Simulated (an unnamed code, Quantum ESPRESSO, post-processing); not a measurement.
# Gate doping of 1T-CdCl2, 1 layer, part 5 of 7

Wanted: induced charge and band edges of 1T-CdCl2, 1 layer beside a charged plate.

Quantum ESPRESSO 7.5; plane-wave DFT, PBE, GBRV ultrasoft pseudopotentials; geometry by the unnamed code with PAW datasets.

So far. Step 7 (SCF with pw.x: charge -0.053 e against a gate): The run needed 14 iterations to bring the estimated error under 1e-07 Ry. Step 8 (Density by pp.x): The density integrates to 26.053 electrons, as the 26.05 of the input ask.

### Step 11. SCF with pw.x: charge 0.053 e against a gate

Input file g2.in:

```
&control
  prefix = 'g2'
  outdir = './out'
  pseudo_dir = './pseudo'
  calculation = 'scf'
  tprnfor = .true.
  tefield = .true.
  dipfield = .true.
  gate = .true.
/
&system
  ibrav = 0
  nat = 3
  ntyp = 2
  ecutwfc = 40
  ecutrho = 200
  occupations = 'smearing'
  smearing = 'fd'
  degauss = 0.004
  edir = 3
  emaxpos = 0.231812
  eopreg = 0.01
  eamp = 0.0
  zgate = 0.243812
  block = .true.
  block_1 = 0.159739
  block_2 = 0.327885
  block_height = 2.0
  tot_charge = 0.053
  nbnd = 19
/
&electrons
  conv_thr = 1e-07
  mixing_beta = 0.4
  electron_maxstep = 120
  mixing_mode = 'local-TF'
  startingpot = 'file'
/
ATOMIC_SPECIES
  Cl  35.4500  cl_pbe_v1.4.uspp.F.UPF
  Cd  112.4140  cd_pbe_v1.uspp.F.UPF
CELL_PARAMETERS angstrom
  3.91500282318327 0.00000000000000 -0.00000000000000
  -1.95750141159163 3.39049190076451 0.00000000000000
  -0.00000000000000 0.00000000000000 23.78885438200000
ATOMIC_POSITIONS crystal
  Cl  0.666666666667 0.333333333333 0.439858430575
  Cd  -0.000000000000 -0.000000000000 0.499999984735
  Cl  0.333333333333 0.666666666667 0.560141584690
K_POINTS automatic
  12 12 1 0 0 0
```

The run is started by

```
cp -r out/g1.save out/g2.save
OMP_NUM_THREADS=1 mpirun -n 4 pw.x -nk 4 -in g2.in > g2.out
```

Log:

```text
[banner, memory and clock lines left out]
Program PWSCF v.7.5 starts
[...]
Message from routine setup:
[...]
number of electrons       =        25.95
     number of Kohn-Sham states=           19
     kinetic-energy cutoff     =      40.0000  Ry
     charge density cutoff     =     200.0000  Ry
[...]
number of k points=    19  Fermi-Dirac smearing, width (Ry)=  0.0040
[...]
Dense  grid:   101795 G-vectors     FFT dimensions: (  36,  36, 216)
[...]
The initial density is read from file :
[...]
negative rho (up, down):  5.144E-02 0.000E+00
[...]
Starting wfcs are   17 randomized atomic wfcs +    2 random wfcs
[...]
negative rho (up, down):  5.183E-02 0.000E+00
[...]
estimated scf accuracy    <       0.10400262 Ry
[...]
negative rho (up, down):  5.486E-02 0.000E+00
[...]
estimated scf accuracy    <       0.06612714 Ry
[...]
negative rho (up, down):  5.602E-02 0.000E+00
[...]
estimated scf accuracy    <       0.00797071 Ry
[...]
negative rho (up, down):  5.574E-02 0.000E+00
[...]
estimated scf accuracy    <       0.00119999 Ry
[...]
negative rho (up, down):  5.392E-02 0.000E+00
[...]
estimated scf accuracy    <       0.00074784 Ry
[...]
negative rho (up, down):  5.319E-02 0.000E+00
[...]
estimated scf accuracy    <       0.00043833 Ry
[...]
negative rho (up, down):  5.256E-02 0.000E+00
[...]
estimated scf accuracy    <       0.00037883 Ry
[...]
negative rho (up, down):  5.254E-02 0.000E+00
[...]
estimated scf accuracy    <       0.00017931 Ry
[...]
negative rho (up, down):  5.175E-02 0.000E+00
[...]
estimated scf accuracy    <       0.00014008 Ry
[...]
negative rho (up, down):  5.199E-02 0.000E+00
[...]
estimated scf accuracy    <       0.00003576 Ry
[...]
negative rho (up, down):  5.185E-02 0.000E+00
[...]
estimated scf accuracy    <       0.00001794 Ry
[...]
negative rho (up, down):  5.181E-02 0.000E+00
[...]
estimated scf accuracy    <       0.00000407 Ry
[...]
negative rho (up, down):  5.170E-02 0.000E+00
[...]
estimated scf accuracy    <       0.00000095 Ry
[...]
negative rho (up, down):  5.167E-02 0.000E+00
[...]
estimated scf accuracy    <       0.00000035 Ry
[...]
negative rho (up, down):  5.165E-02 0.000E+00
[...]
Total length         44.5049 bohr
[...]
estimated scf accuracy    <       0.00000023 Ry
[...]
negative rho (up, down):  5.167E-02 0.000E+00
[...]
Computed dipole along edir(3) :
[...]
Dipole                0.4054 Ry au,          1.0304 Debye
        Dipole field          0.0024 Ry au,
        Potential amp.       -0.2128 Ry
        Total length         44.5049 bohr
[...]
the Fermi energy is    -5.5213 ev
!    total energy              =    -178.77109184 Ry
     estimated scf accuracy    <       0.00000005 Ry
     smearing contrib. (-TS)   =      -0.00099490 Ry
     internal energy E=F+TS    =    -178.77009695 Ry
[...]
one-electron contribution =    -962.78498411 Ry
     hartree contribution      =     489.19693895 Ry
     xc contribution           =     -58.24882601 Ry
     ewald contribution        =     349.96281168 Ry
     electric field correction =       0.00096908 Ry
     gate field correction     =       3.10299347 Ry
     convergence has been achieved in  16 iterations
     negative rho (up, down):  5.167E-02 0.000E+00
[...]
Total force =     0.007686     Total SCF correction =     0.000498
[...]
```

Read from the output:

- Fermi energy: -5.521 eV

### Step 12. Density by pp.x

Input file g2.rho.in:

```
&inputpp
  prefix = 'g2'
  outdir = './out'
  filplot = 'g2.rho.dat'
  plot_num = 0
/
```

The run is started by

```
OMP_NUM_THREADS=1 mpirun -n 4 pp.x -in g2.rho.in > g2.rho.out
```

This step gave:

| Property | Result |
| --- | --- |
| electrons by integration | 25.95 e |

### Step 13. Potential by pp.x

plot_num = 11 writes the bare and Hartree potential. It leaves out exchange and correlation, which fade slowly, so it flattens close to the surface.

Input file g2.pot.in:

```
&inputpp
  prefix = 'g2'
  outdir = './out'
  filplot = 'g2.pot.dat'
  plot_num = 11
/
```

The run is started by

```
OMP_NUM_THREADS=1 mpirun -n 4 pp.x -in g2.pot.in > g2.pot.out
```

### Step 14. Bands along a path: charge 0.053 e against a gate

Input file g2.bands.in:

```
&control
  prefix = 'g2.bands'
  outdir = './out'
  pseudo_dir = './pseudo'
  calculation = 'bands'
  tefield = .true.
  dipfield = .true.
  gate = .true.
/
&system
  ibrav = 0
  nat = 3
  ntyp = 2
  ecutwfc = 40
  ecutrho = 200
  occupations = 'smearing'
  smearing = 'fd'
  degauss = 0.004
  edir = 3
  emaxpos = 0.231812
  eopreg = 0.01
  eamp = 0.0
  zgate = 0.243812
  block = .true.
  block_1 = 0.159739
  block_2 = 0.327885
  block_height = 2.0
  tot_charge = 0.053
  nbnd = 19
/
&electrons
  conv_thr = 1e-07
  mixing_beta = 0.4
  electron_maxstep = 120
  mixing_mode = 'local-TF'
/
ATOMIC_SPECIES
  Cl  35.4500  cl_pbe_v1.4.uspp.F.UPF
  Cd  112.4140  cd_pbe_v1.uspp.F.UPF
CELL_PARAMETERS angstrom
  3.91500282318327 0.00000000000000 -0.00000000000000
  -1.95750141159163 3.39049190076451 0.00000000000000
  -0.00000000000000 0.00000000000000 23.78885438200000
ATOMIC_POSITIONS crystal
  Cl  0.666666666667 0.333333333333 0.439858430575
  Cd  -0.000000000000 -0.000000000000 0.499999984735
  Cl  0.333333333333 0.666666666667 0.560141584690
K_POINTS crystal_b
4
  0.0000000000 0.0000000000 0.0000000000 14
  0.5000000000 0.0000000000 0.0000000000 14
  0.3333333333 0.3333333333 0.0000000000 14
  0.0000000000 0.0000000000 0.0000000000 1
```

The run is started by

```
cp -r out/g2.save out/g2.bands.save
cp out/g2.xml out/g2.bands.xml
OMP_NUM_THREADS=1 mpirun -n 4 pw.x -nk 4 -in g2.bands.in > g2.bands.out
```

Log:

```text
[banner, memory and clock lines left out]
Program PWSCF v.7.5 starts
[citation notice left out]

[...]
Message from routine setup:
[...]
bravais-lattice index     =            0
     lattice parameter (alat)  =       7.3983  a.u.
     unit-cell volume          =    2130.9091 (a.u.)^3
     number of atoms/cell      =            3
     number of atomic types    =            2
     number of electrons       =        25.95
     number of Kohn-Sham states=           19
     kinetic-energy cutoff     =      40.0000  Ry
     charge density cutoff     =     200.0000  Ry
     Exchange-correlation= SLA  PW   PBE  PBE
                           (   1   4   3   4   0   0   0)

[...]
PseudoPot. # 1 for Cl read from file:
     ./pseudo/cl_pbe_v1.4.uspp.F.UPF
     Pseudo is Ultrasoft + core correction, Zval =  7.0
     Generated by new atomic code, or converted to UPF format
     Using radial grid of  909 points,  6 beta functions with:
                l(1) =   0
                l(2) =   0
                l(3) =   1
                l(4) =   1
                l(5) =   2
                l(6) =   2
     Q(r) pseudized with  8 coefficients,  rinner =    1.300   1.300   1.300
                                                       1.300   1.300

     PseudoPot. # 2 for Cd read from file:
     ./pseudo/cd_pbe_v1.uspp.F.UPF
     Pseudo is Ultrasoft + core correction, Zval = 12.0
     Generated by new atomic code, or converted to UPF format
     Using radial grid of  889 points,  6 beta functions with:
                l(1) =   0
                l(2) =   0
                l(3) =   1
                l(4) =   1
                l(5) =   2
                l(6) =   2
     Q(r) pseudized with  6 coefficients,  rinner =    1.000   1.000   1.000
                                                       1.000   1.000

     atomic species   valence    mass     pseudopotential
     Cl                7.00    35.45000     Cl( 1.00)
     Cd               12.00   112.41400     Cd( 1.00)

      6 Sym. Ops. (no inversion) found

                                    s                        frac. trans.

      isym =  1     identity

 cryst.   s( 1) = (     1          0          0      )
                  (     0          1          0      )
                  (     0          0          1      )

 cart.    s( 1) = (  1.0000000 -0.0000000  0.0000000 )
                  (  0.0000000  1.0000000  0.0000000 )
                  (  0.0000000  0.0000000  1.0000000 )

      isym =  2     120 deg rotation - cryst. axis [0,0,1]

 cryst.   s( 2) = (     0          1          0      )
                  (    -1         -1          0      )
                  (     0          0          1      )

 cart.    s( 2) = ( -0.5000000 -0.8660254  0.0000000 )
                  (  0.8660254 -0.5000000  0.0000000 )
                  (  0.0000000  0.0000000  1.0000000 )

      isym =  3     120 deg rotation - cryst. axis [0,0,-1]

 cryst.   s( 3) = (    -1         -1          0      )
                  (     1          0          0      )
                  (     0          0          1      )

 cart.    s( 3) = ( -0.5000000  0.8660254  0.0000000 )
                  ( -0.8660254 -0.5000000  0.0000000 )
                  (  0.0000000  0.0000000  1.0000000 )

      isym =  4     inv. 180 deg rotation - cart. axis [1,0,0]

 cryst.   s( 4) = (    -1          0          0      )
                  (     1          1          0      )
                  (     0          0          1      )

 cart.    s( 4) = ( -1.0000000  0.0000000  0.0000000 )
                  (  0.0000000  1.0000000  0.0000000 )
                  (  0.0000000  0.0000000  1.0000000 )

      isym =  5     inv. 180 deg rotation - cryst. axis [0,1,0]

 cryst.   s( 5) = (     1          1          0      )
                  (     0         -1          0      )
                  (     0          0          1      )

 cart.    s( 5) = (  0.5000000  0.8660254  0.0000000 )
                  (  0.8660254 -0.5000000  0.0000000 )
                  (  0.0000000  0.0000000  1.0000000 )

      isym =  6     inv. 180 deg rotation - cryst. axis [1,1,0]

 cryst.   s( 6) = (     0         -1          0      )
                  (    -1          0          0      )
                  (     0          0          1      )

 cart.    s( 6) = (  0.5000000 -0.8660254  0.0000000 )
                  ( -0.8660254 -0.5000000  0.0000000 )
                  (  0.0000000  0.0000000  1.0000000 )

[...]
number of k points=    43  Fermi-Dirac smearing, width (Ry)=  0.0040
[...]
Dense  grid:   101795 G-vectors     FFT dimensions: (  36,  36, 216)

     Smooth grid:    72739 G-vectors     FFT dimensions: (  30,  30, 192)

     Adding charged plate to compensate the charge of the system - add_gatefield
     see PRB 89, 245406 (2014), works only for 2D systems perpendicular to z
                                i.e. 3rd lattice vector is (0,0,c)

        prefactor of the potential in [Ha a.u.]:     0.007025
               position of the gate within cell:     0.24381
         ion-gate + gate-gate contribution to the total energy:     3.102993
                         gate-gate contribution:     0.002790

        Adding potential to prevent charge spilling into region of the gate
        Potential is linearly increased and decreased within the first/last eopreg of block_size
        block_size =  0.16815 in units of unit cell length
        block_height =  2.00000 in Ry

     The potential is recalculated from file :
     ./out/g2.bands.save/charge-density

     negative rho (up, down):  5.167E-02 0.000E+00

     Adding external electric field

     Computed dipole along edir(3) :
        Elec. dipole         -1.6277 Ry au,         -4.1373 Debye
        Ion. dipole          -1.6254 Ry au,         -4.1312 Debye
        Dipole                0.4054 Ry au,          1.0304 Debye
        Dipole field          0.0024 Ry au,

        Potential amp.       -0.2128 Ry
        Total length         44.5049 bohr

     Starting wfcs are   17 randomized atomic wfcs +    2 random wfcs

     Band Structure Calculation
     Davidson diagonalization with overlap

     Computing kpt #:     1  of    11 on this pool

     Computing kpt #:     2  of    11 on this pool

     Computing kpt #:     3  of    11 on this pool

     Computing kpt #:     4  of    11 on this pool

     Computing kpt #:     5  of    11 on this pool

     Computing kpt #:     6  of    11 on this pool

     Computing kpt #:     7  of    11 on this pool

     Computing kpt #:     8  of    11 on this pool

     Computing kpt #:     9  of    11 on this pool

     Computing kpt #:    10  of    11 on this pool

     Computing kpt #:    11  of    11 on this pool

     ethr =  3.85E-10,  avg # of iterations = 69.4

     End of band structure calculation

          k = 0.0000 0.0000 0.0000 (  9157 PWs)   bands (ev):

   -19.0555 -18.5130 -11.9865 -11.9865 -11.7953 -11.6028 -11.6028  -8.0677
    -6.2034  -6.2034  -6.1440  -5.6576  -5.6576  -1.7455   0.6174   1.8293
     2.2710   3.1056   3.5349

          k = 0.0357 0.0206 0.0000 (  9157 PWs)   bands (ev):

   -19.0508 -18.5127 -11.9841 -11.9827 -11.7925 -11.6039 -11.6031  -8.0724
    -6.2341  -6.2133  -6.1378  -5.6832  -5.6587  -1.7117   0.6600   1.8436
     2.2845   3.1121   3.4848

[...]
```

Numbers from this step:

| Property | Result |
| --- | --- |
| valence top, on the run's zero | -5.658 eV |
| conduction bottom, on the run's zero | -1.745 eV |
| gap by band count | 3.912 eV |

Band numbers count within the set of bands kept for display. Electronic bands along the path, in eV, zero at the Fermi level; v1 is the highest filled band, c1 the lowest empty one:

| point | v4 | v3 | v2 | v1 | c1 | c2 |
| --- | --- | --- | --- | --- | --- | --- |
| Γ | -0.68 | -0.62 | -0.14 | -0.14 | 3.78 | 6.14 |
| halfway | -1.08 | -0.92 | -0.41 | -0.16 | 4.67 | 7.07 |
| M | -1.48 | -1.21 | -0.23 | -0.17 | 4.64 | 7.03 |
| halfway | -1.75 | -1.32 | -0.35 | -0.23 | 4.92 | 7.66 |
| K | -2.00 | -1.67 | -0.36 | -0.30 | 5.14 | 8.54 |
| halfway | -1.49 | -0.82 | -0.39 | -0.29 | 4.84 | 7.62 |
| Γ | -0.68 | -0.62 | -0.14 | -0.14 | 3.78 | 6.14 |

Along this path the valence top lies at Γ and the conduction bottom at Γ. The valence levels at Γ and M lie only 0.03 eV apart, so strain, functional or spin-orbit coupling can change their order.

### Step 15. Induced charge

The planar mean by z:

z (Å), planar mean (e/Å³) and a bar from the least value:
```
        5    0.00000 ##############################
        6    0.00000 ##############################
        7   -0.00002 #############################
        8   -0.00021 ##########################
        9   -0.00124 #########
       10   -0.00181 
       11   -0.00019 ###########################
       12   -0.00003 #############################
       13   -0.00031 #########################
       14   -0.00002 #############################
       15    0.00001 ##############################
       16    0.00000 ##############################
       17    0.00000 ##############################
```

Running integral, electrons below z against z:

| z (Å) | running integral, electrons below z (e/Å²) |
| --- | --- |
| 6 | -3.1e-7 |
| 7 | -7.4e-6 |
| 8 | -1.1e-4 |
| 9 | -7.5e-4 |
| 10 | -0.00279 |
| 11 | -0.00377 |
| 12 | -0.00356 |
| 13 | -0.00378 |
| 14 | -0.00402 |
| 15 | -0.00400 |
| 16 | -0.00399 |
| 17 | -0.00399 |
| 18 | -0.00399 |
| 19 | -0.00399 |
| 20 | -0.00399 |
| 21 | -0.00399 |
| 22 | -0.00399 |
| 23 | -0.00399 |

### Step 16. Self-consistent run: charge -0.1324 e against a gate

g3.in is the input of step 11 with these lines changed:

```diff
@@ -1,3 +1,3 @@
 &control
-  prefix = 'g2'
+  prefix = 'g3'
   outdir = './out'
@@ -28,3 +28,3 @@
   block_height = 2.0
-  tot_charge = 0.053
+  tot_charge = -0.1324
   nbnd = 19
```

The run is started by

```
cp -r out/g2.save out/g3.save
OMP_NUM_THREADS=1 mpirun -n 4 pw.x -nk 4 -in g3.in > g3.out
```

Log:

```text
[banner, memory and clock lines left out]
Program PWSCF v.7.5 starts
[...]
Message from routine setup:
[...]
number of electrons       =        26.13
     number of Kohn-Sham states=           19
     kinetic-energy cutoff     =      40.0000  Ry
     charge density cutoff     =     200.0000  Ry
[...]
number of k points=    19  Fermi-Dirac smearing, width (Ry)=  0.0040
[...]
Dense  grid:   101795 G-vectors     FFT dimensions: (  36,  36, 216)
[...]
The initial density is read from file :
[...]
negative rho (up, down):  5.204E-02 0.000E+00
[...]
Starting wfcs are   17 randomized atomic wfcs +    2 random wfcs
[...]
negative rho (up, down):  6.036E-02 0.000E+00
[...]
estimated scf accuracy    <       0.32472040 Ry
[...]
negative rho (up, down):  8.830E-02 0.000E+00
[...]
estimated scf accuracy    <       0.19918378 Ry
[...]
negative rho (up, down):  9.187E-02 0.000E+00
[...]
estimated scf accuracy    <       0.01839914 Ry
[...]
negative rho (up, down):  8.583E-02 0.000E+00
[...]
estimated scf accuracy    <       0.00405402 Ry
[...]
negative rho (up, down):  7.674E-02 0.000E+00
[...]
estimated scf accuracy    <       0.00249313 Ry
[...]
negative rho (up, down):  7.588E-02 0.000E+00
[...]
estimated scf accuracy    <       0.00183264 Ry
[...]
negative rho (up, down):  6.318E-02 0.000E+00
[...]
estimated scf accuracy    <       0.00156312 Ry
[...]
negative rho (up, down):  6.169E-02 0.000E+00
[...]
estimated scf accuracy    <       0.00122746 Ry
[...]
negative rho (up, down):  5.864E-02 0.000E+00
[...]
estimated scf accuracy    <       0.00051907 Ry
[...]
negative rho (up, down):  5.694E-02 0.000E+00
[...]
estimated scf accuracy    <       0.00010095 Ry
[...]
negative rho (up, down):  5.461E-02 0.000E+00
[...]
estimated scf accuracy    <       0.00008648 Ry
[...]
negative rho (up, down):  5.396E-02 0.000E+00
[...]
estimated scf accuracy    <       0.00001654 Ry
[...]
negative rho (up, down):  5.234E-02 0.000E+00
[...]
estimated scf accuracy    <       0.00002179 Ry
[...]
negative rho (up, down):  5.191E-02 0.000E+00
[...]
estimated scf accuracy    <       0.00001694 Ry
[...]
negative rho (up, down):  5.181E-02 0.000E+00
[...]
estimated scf accuracy    <       0.00000736 Ry
[...]
negative rho (up, down):  5.169E-02 0.000E+00
[...]
estimated scf accuracy    <       0.00000488 Ry
[...]
negative rho (up, down):  5.173E-02 0.000E+00
[...]
estimated scf accuracy    <       0.00000054 Ry
[...]
negative rho (up, down):  5.170E-02 0.000E+00
[...]
Total length         44.5049 bohr
[...]
estimated scf accuracy    <       0.00000022 Ry
[...]
negative rho (up, down):  5.170E-02 0.000E+00
[...]
Computed dipole along edir(3) :
[...]
Dipole               -1.0290 Ry au,         -2.6156 Debye
        Dipole field         -0.0061 Ry au,
        Potential amp.        0.5402 Ry
        Total length         44.5049 bohr
[...]
the Fermi energy is    -0.7220 ev
!    total energy              =    -188.37034439 Ry
     estimated scf accuracy    <       0.00000009 Ry
     smearing contrib. (-TS)   =      -0.00031000 Ry
     internal energy E=F+TS    =    -188.37003439 Ry
[...]
one-electron contribution =    -966.33241381 Ry
     hartree contribution      =     494.05080934 Ry
     xc contribution           =     -58.35461425 Ry
     ewald contribution        =     349.96281168 Ry
     electric field correction =       0.00624469 Ry
     gate field correction     =      -7.70287205 Ry
     convergence has been achieved in  19 iterations
     negative rho (up, down):  5.170E-02 0.000E+00
[...]
Total force =     0.024346     Total SCF correction =     0.001116
[...]
```

Read from the output:

| Quantity | Value |
| --- | --- |
| Fermi energy | -0.722 eV |

### Step 17. Valence density

Input file g3.rho.in:

```
&inputpp
  prefix = 'g3'
  outdir = './out'
  filplot = 'g3.rho.dat'
  plot_num = 0
/
```

The run is started by

```
OMP_NUM_THREADS=1 mpirun -n 4 pp.x -in g3.rho.in > g3.rho.out
```

This step gave:

```
electrons by integration : 26.13 e
```

[end of part 5 of 7]

[Logs are printed without paths, hosts, clocks, repeated set-up lines and the standing remarks that a program may print on its own settings, such as how far it seeks lower states.]

[Hosts, paths, dates, database ids (printed as entryN), source tags and the programs' standing remarks are cut or masked in the printed files.]

[Maps of the electrostatic potential energy from the unnamed code leave out the sawtooth potential of an applied field or a dipole correction, so their vacuum need not be flat; planar profiles and work functions include it.]
